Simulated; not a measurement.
Computed results, one entry a study.

```cif
data_gasn
_symmetry_space_group_name_H-M 'P-6m2'
_symmetry_Int_Tables_number 187
_cell_length_a 4.0821
_cell_length_b 4.0821
_cell_length_c 3.3594
_cell_angle_alpha 90.000
_cell_angle_beta 90.000
_cell_angle_gamma 120.000
_cell_volume 48.48
loop_
_atom_site_label
_atom_site_type_symbol
_atom_site_symmetry_multiplicity
_atom_site_Wyckoff_symbol
_atom_site_fract_x
_atom_site_fract_y
_atom_site_fract_z
_atom_site_occupancy
Ga1 Ga 1 a 0.00000 0.00000 0.00000 1
Sn1 Sn 1 d 0.33333 0.66667 0.50000 1
_calc_subject 'GaSn (built on the sites of a database entry of AlSn): phonons and vibrational spectra'
_calc_method 'DFT PBEsol, scalar-relativistic, plane waves, norm-conserving pseudopotentials'
_calc_program 'unnamed code'
_calc_settings_of_one_run 'cutoff 1088.46 eV, 10×10×12 k-mesh, 2×2×4 q-mesh, Methfessel-Paxton occupations, smearing width 0.15 eV'
_calc_cost '2 runs, 6.1 min in all on 8 threads of Arm Neoverse V1, shared host (the runs of this entry)'
_calc_notes 'The structure was built from a prototype and need not be the compound’s stable phase. With no gap, or one that is small against the smearing, the frequencies hang on the k mesh and the smearing, most of all near Kohn anomalies. The phonon runs are without spin polarisation, although the cell has an odd electron count. Spin-orbit coupling is left out, which can matter for the heavy elements here. The starting cell was built on a prototype and not taken from a measurement, so the phase need not exist. The q mesh stands for a supercell only 8.2 Å across, so branches between the solved wavevectors are rough. These are harmonic frequencies at zero temperature: anharmonic shifts, linewidths and thermal expansion are left out.'
_calc_space_group_within_0p01_a 'P-6m2'
_calc_volume_per_atom '24.2 Å³'
_calc_electronic_character 'no gap on this mesh'
_calc_highest_optical_mode_at_the_zone_centre_no_lo_to_term '144 cm⁻¹'
_calc_lowest_optical_zone_centre_mode '116 cm⁻¹'
_calc_lowest_mode_on_the_q_mesh_acoustic_modes_at_gamma_apart '16.3 cm⁻¹'
_calc_highest_frequency_on_the_path_or_at_a_solved_wavevector '159 cm⁻¹'
_calc_zero_point_energy_per_atom '16.8 meV'
_calc_heat_capacity_at_300_k '24.5 J/(mol atoms K)'
_calc_vibrational_entropy_at_300_k '51.1 J/(mol atoms K)'
_calc_debye_temperature_second_moment '188 K'
_calc_imaginary_modes_on_the_2x2x4_q_mesh 'none'
```

[Logs are printed without paths, hosts, clocks, repeated set-up lines and the standing remarks that a program may print on its own settings, such as how far it seeks lower states.]

[Hosts, paths, dates, database ids (printed as entryN), source tags and the programs' standing remarks are cut or masked in the printed files.]
